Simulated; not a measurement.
# A defect in a wire: InAs wire along [110], 2 atoms a period, H-terminated, Co and Co in place of neighbours In and As

Aim: how much does this defect scatter, and at which energies?

Method: DFT PBE, plane waves, PAW; relaxation of a wire's period, in the first sound run; inputs show where later runs differ.

This is a report of a sequence of runs, with most program output left out.

## (1) Starting point

The cell holds 6 atoms: 4 H, 1 In and 1 As. Cell: a = 10.270 Å, b = 9.707 Å, c = 4.377 Å, α = 90.0°, β = 90.0°, γ = 90.0°. Vacuum lies along a and b. The structure's axis is c.

## (2) Relaxing the period

Band widths follow the bond lengths, so the wire is relaxed first. The atoms and the third cell vector are free; the box across stays fixed as vacuum. A Fermi-Dirac smearing is set since the result may be a metal. The pressure printed is a third of the stress's trace over the whole box, vacuum included; only the stress along the axis is relaxed.

input.yaml

```yaml
crystal:
  lattice:
    - [10.27, 0.0, 0.0]
    - [0.0, 9.707, 0.0]
    - [0.0, 0.0, 4.3769909755]
  atoms:
    - { symbol: H, position: [0.331061344, 0.649709264, 0.0] }
    - { symbol: In, position: [0.431127895, 0.499985981, 0.0] }
    - { symbol: As, position: [0.581809492, 0.499985981, 0.5] }
    - { symbol: H, position: [0.668946095, 0.369608964, 0.5] }
    - { symbol: H, position: [0.668946095, 0.630362997, 0.5] }
    - { symbol: H, position: [0.331061344, 0.350262697, 0.0] }
kpoints:
  mp_grid: { grid: [1, 1, 19] }
scf:
  occupations: { method: fermi_dirac, width: 0.05 }
hamiltonian:
  xc: pbe
relax:
  cell: { fix: [a, b, alpha, beta, gamma] }
  max_steps: 60
```

Started as:

```sh
> dft run input.yaml --threads 4 --pin off --max-ram 16384MiB --backend cpu --events-out ev --progress --plain --runs-dir out
```

Wall time 35 s (4 threads of Arm Neoverse N1, shared host); peak memory 0.68 GiB; 2.2 min of CPU time.

Relaxation path:

| step | energy less that of the first step (eV) | largest force component (eV/Å) | pressure (GPa) | volume (Å³) |
| --- | --- | --- | --- | --- |
| 1 | 0.0000 | 0.9286 | -0.34 | 436.35 |
| 2 | -0.1714 | 0.8496 | -0.13 | 438.15 |
| 3 | -0.2123 | 0.1232 | 0.16 | 442.71 |
| 4 | -0.2162 | 0.0996 | 0.03 | 445.44 |
| 5 | -0.2179 | 0.0295 | 0.00 | 448.86 |
| 6 | -0.2182 | 0.0128 | 0.00 | 451.30 |
| 7 | -0.2182 | 0.0002 | 0.00 | 451.67 |
| 8* | -0.2207 | 0.0011 | 0.00 | 451.67 |

Relaxation steps marked * repeat the geometry before them on a plane-wave basis chosen anew for their cell, so energy and pressure can jump there.

Forces are held to the 4 operations that the run works with; a distortion that breaks them can't arise in this run.

| cell as run | before | after | change |
| --- | --- | --- | --- |
| c (Å) | 4.377 | 4.531 | +3.5 % |

The atoms that moved most (Å, along periodic axes as changes of fractional coordinates times the final cell, across vacuum about the mean position):

| atom | dx | dy | dz | length |
| --- | --- | --- | --- | --- |
| H1 | 0.172 | 0.107 | 0.000 | 0.202 |
| H6 | 0.172 | -0.107 | 0.000 | 0.202 |
| As3 | -0.153 | 0.000 | 0.000 | 0.153 |
| H4 | -0.042 | 0.130 | 0.000 | 0.136 |
| H5 | -0.042 | -0.130 | 0.000 | 0.136 |
| In2 | -0.107 | 0.000 | 0.000 | 0.107 |

The relaxed structure:

```xyz
6
Lattice="10.2700 0.0000 0.0000 0.0000 9.7070 0.0000 0.0000 0.0000 4.5307" Properties=species:S:1:pos:R:3
H     3.5716    6.4141    0.0000
In    4.3211    4.8534    0.0000
As    5.8222    4.8534    2.2654
H     6.8283    3.7175    2.2654
H     6.8283    5.9892    2.2654
H     3.5716    3.2926    0.0000
```

Numbers from this step:

- cell length along the wire: 4.531 Å

The cell's length comes to 4.531 Å with spin left out.

## (3) Bands of the perfect wire

This step: DFT PBE, plane waves, PAW; channels and complex bands of a perfect wire.

At the relaxed period the Bloch states of the perfect wire are found at each energy: those that move forward count the open channels, and those that decay describe how a disturbance dies away inside the wire itself. An energy step of 0.035 eV is under the 0.039 eV that the program asks for its thermal average at 300 K.

input.yaml

```yaml
crystal:
  lattice:
    - [10.27, 0.0, 0.0]
    - [0.0, 9.707, 0.0]
    - [0.0, 0.0, 4.5307204852]
  atoms:
    - { symbol: H, position: [0.347768556, 0.660772766, 0.0] }
    - { symbol: In, position: [0.420752093, 0.499985981, 0.0] }
    - { symbol: As, position: [0.566915626, 0.499985981, 0.5] }
    - { symbol: H, position: [0.664873717, 0.382970602, 0.5] }
    - { symbol: H, position: [0.664873717, 0.617001359, 0.5] }
    - { symbol: H, position: [0.347768556, 0.339199195, 0.0] }
kpoints:
  mp_grid: { grid: [1, 1, 18] }
scf:
  occupations: { method: fermi_dirac, width: 0.05 }
hamiltonian:
  xc: pbe
output:
  transmission:
    e_range: [-1.26, 1.26]
    de: 0.035
    kmesh: [1, 1]
    reduced_basis: true
    leads: [[0, 0]]
basis:
  ecutwfc: "350 eV"
```

Wall time 2.7 min (4 threads); peak memory 0.84 GiB.

Numbers from this step:

```
channels at the energy nearest the Fermi level, one spin        : 0
slowest decay in the lead at the energy nearest the Fermi level : 0.2076 Å⁻¹
band gap                                                        : 3.320 eV
```

The open channels of the lead, one spin stays at 0 for energy from -1.26 to 1.26 eV.

The slowest values at each energy, most degenerate partners merged, listed up to 1.5 1/Å. Table of Im kz of the slowest decaying states by energy, zero at the Fermi level:

| energy (eV) | decay 1 (Å⁻¹) | decay 2 (Å⁻¹) | decay 3 (Å⁻¹) | decay 4 (Å⁻¹) |
| --- | --- | --- | --- | --- |
| -1.26 | 0.165 | 0.592 | 0.777 | 1.13 |
| -1.16 | 0.177 | 0.595 | 0.778 | 1.12 |
| -1.05 | 0.186 | 0.597 | 0.779 | 1.11 |
| -0.94 | 0.193 | 0.598 | 0.780 | 1.09 |
| -0.84 | 0.199 | 0.598 | 0.780 | 1.08 |
| -0.77 | 0.202 | 0.597 | 0.779 | 1.07 |
| -0.67 | 0.205 | 0.596 | 0.778 | 1.06 |
| -0.56 | 0.208 | 0.594 | 0.777 | 1.05 |
| -0.46 | 0.210 | 0.592 | 0.775 | 1.03 |
| -0.35 | 0.210 | 0.589 | 0.773 | 1.02 |
| -0.24 | 0.210 | 0.585 | 0.771 | 1.00 |
| -0.14 | 0.210 | 0.581 | 0.768 | 0.990 |
| -0.04 | 0.208 | 0.576 | 0.764 | 0.976 |
| 0.00 | 0.208 | 0.575 | 0.763 | 0.972 |
| 0.04 | 0.207 | 0.573 | 0.762 | 0.967 |
| 0.14 | 0.204 | 0.568 | 0.758 | 0.952 |
| 0.24 | 0.201 | 0.562 | 0.754 | 0.937 |
| 0.35 | 0.197 | 0.555 | 0.750 | 0.922 |
| 0.46 | 0.193 | 0.549 | 0.745 | 0.907 |
| 0.56 | 0.187 | 0.541 | 0.740 | 0.891 |
| 0.67 | 0.181 | 0.533 | 0.735 | 0.875 |
| 0.77 | 0.174 | 0.525 | 0.729 | 0.859 |
| 0.84 | 0.169 | 0.519 | 0.725 | 0.848 |
| 0.94 | 0.160 | 0.510 | 0.719 | 0.831 |
| 1.05 | 0.150 | 0.501 | 0.712 | 0.814 |
| 1.16 | 0.138 | 0.490 | 0.706 | 0.796 |
| 1.26 | 0.124 | 0.479 | 0.698 | 0.778 |

By hand: a barrier of this wire, of length L, would pass T ∝ exp(−2κL) at this energy; with κ = 0.208 Å⁻¹ one decade takes ln 10 / (2κ) = 5.55 Å.

At the computed energy nearest the Fermi level there are 0 channels a spin; the gap is 3.32 eV.

## (4) Relaxing the junction

This step: DFT PBE, plane waves, PAW; relaxation of a junction in a wire, ends held.

System of this step: InAs wire along [110], 2 atoms a period, H-terminated, Co and Co in place of neighbours In and As. The cell holds 42 atoms: 28 H, 6 In, 6 As and 2 Co. Cell: a = 10.270 Å, b = 9.707 Å, c = 31.715 Å, α = 90.0°, β = 90.0°, γ = 90.0°. Regions: held atoms, 24 atoms (16 H, 4 In and 4 As); free atoms, 18 atoms (12 H, 2 In, 2 Co and 2 As). Vacuum lies along a and b. The structure's axis is c.

18 atoms at the defect are free to relax, while 24 stay where the perfect wire has them, so that the ends still repeat as a lead. The cutoff is set under the files' recommended one to save time.

input.yaml

```yaml
crystal:
  lattice:
    - [10.27, 0.0, 0.0]
    - [0.0, 9.707, 0.0]
    - [0.0, 0.0, 31.7150433963]
  atoms:
    - { symbol: H, position: [0.347768556, 0.660772766, 0.0] }
    - { symbol: In, position: [0.420752093, 0.499985981, 0.0] }
    - { symbol: As, position: [0.566915626, 0.499985981, 0.071428571] }
    - { symbol: H, position: [0.664873717, 0.382970602, 0.071428571] }
    - { symbol: H, position: [0.664873717, 0.617001359, 0.071428571] }
    - { symbol: H, position: [0.347768556, 0.339199195, 0.0] }
    - { symbol: H, position: [0.347768556, 0.660772766, 0.142857143] }
    - { symbol: In, position: [0.420752093, 0.499985981, 0.142857143] }
[... 30 atom lines left out ...]
    - { symbol: As, position: [0.566915626, 0.499985981, 0.928571429] }
    - { symbol: H, position: [0.664873717, 0.382970602, 0.928571429] }
    - { symbol: H, position: [0.664873717, 0.617001359, 0.928571429] }
    - { symbol: H, position: [0.347768556, 0.339199195, 0.857142857] }
magnetization:
  spin_polarized: true
kpoints:
  mp_grid: { grid: [1, 1, 1] }
scf:
  occupations: { method: fermi_dirac, width: 0.1 }
hamiltonian:
  xc: pbe
relax:
  constraints:
    - { sites: [0, 1, 2, 3, 4, 5, 6, 7, 8, 9, 10, 11, 30, 31, 32, 33, 34, 35, 36, 37, 38, 39, 40, 41] }
  f_tol: 0.06
  max_steps: 35
basis:
  ecutwfc: "350 eV"
```

Elapsed: 20 min, on 4 threads; peak memory 2.9 GiB; 76 min of CPU time.

Relaxation path (22 of 27):

| step | energy less that of the first step (eV) | largest force component (eV/Å) |
| --- | --- | --- |
| 1 | 0.0000 | 1.2609 |
| 2 | -0.8528 | 0.9787 |
| 3 | -1.2872 | 0.5302 |
| 5 | -1.8261 | 0.4942 |
| 6 | -2.1592 | 0.4969 |
| 7 | -2.5248 | 0.4954 |
| 8 | -2.7777 | 0.4459 |
| 10 | -3.0729 | 0.1883 |
| 11 | -3.1481 | 0.1544 |
| 12 | -3.2262 | 0.2117 |
| 13 | -3.2994 | 0.1190 |
| 15 | -3.3999 | 0.1696 |
| 16 | -3.4384 | 0.2991 |
| 17 | -3.4696 | 0.3156 |
| 18 | -3.4934 | 0.2423 |
| 20 | -3.5290 | 0.0649 |
| 21 | -3.5413 | 0.0810 |
| 22 | -3.5519 | 0.1122 |
| 23 | -3.5632 | 0.0654 |
| 25 | -3.5756 | 0.0819 |
| 26 | -3.5767 | 0.0682 |
| 27 | -3.5783 | 0.0322 |

Forces are held to the 2 operations that the run works with; a distortion that breaks them can't arise in this run.

The atoms that moved most (Å):

| atom | dx | dy | dz | length |
| --- | --- | --- | --- | --- |
| H24 | 3.389 | 0.363 | -1.253 | 3.632 |
| H19 | 3.389 | -0.363 | -1.253 | 3.632 |
| Co20 | 2.627 | 0.000 | -0.070 | 2.628 |
| H17 | -0.863 | 0.003 | -0.876 | 1.230 |
| H16 | -0.863 | -0.003 | -0.876 | 1.230 |
| H22 | 0.819 | 0.009 | 0.570 | 0.998 |
| H23 | 0.819 | -0.009 | 0.570 | 0.998 |
| As21 | 0.905 | 0.000 | 0.119 | 0.913 |

This step gave:

| Property | Result |
| --- | --- |
| energy at zero smearing | -73409.2107 eV |
| total moment | 4.000 μB |
| absolute moment | 4.320 μB |

Site moment by element, in μB:

| element | atoms | mean | spread (r.m.s.) | least | largest |
| --- | --- | --- | --- | --- | --- |
| H | 28 | 0.00 | 0.00 | -0.01 | 0.01 |
| In | 6 | 0.00 | 0.00 | 0.00 | 0.00 |
| As | 6 | 0.00 | 0.00 | 0.00 | 0.00 |
| Co | 2 | 1.55 | 0.33 | 1.22 | 1.87 |

The atoms farthest from the mean of their element:

| atom | x, y, z (Å) | site moment (μB) |
| --- | --- | --- |
| Co20 | 6.95, 4.85, 13.52 | 1.87 |
| Co15 | 6.52, 4.85, 11.32 | 1.22 |
| H17 | 5.97, 5.99, 10.45 | -0.01 |
| H16 | 5.97, 3.71, 10.45 | -0.01 |
| H22 | 7.65, 3.73, 16.43 | 0.01 |
| H23 | 7.65, 5.98, 16.43 | 0.01 |
| H24 | 6.96, 3.66, 12.34 | 0.00 |
| H19 | 6.96, 6.05, 12.34 | 0.00 |

The largest force component on a free atom ends at 0.032 eV/Å, under the limit of 0.06. The first Co ends nearest to H at 1.54 Å, H at 1.54 Å, H at 1.63 Å, H at 1.63 Å, Co at 2.24 Å and In at 2.83 Å; its sphere holds +1.22 μB. 2 atoms of the wire itself, hydrogen apart, moved by over 0.45 Å, up to 0.91 Å.

[end of part 1 of 2]

[Logs are printed without paths, hosts, clocks, repeated set-up lines and the standing remarks that a program may print on its own settings, such as how far it seeks lower states.]

[Hosts, paths, dates, database ids (printed as entryN), source tags and the programs' standing remarks are cut or masked in the printed files.]
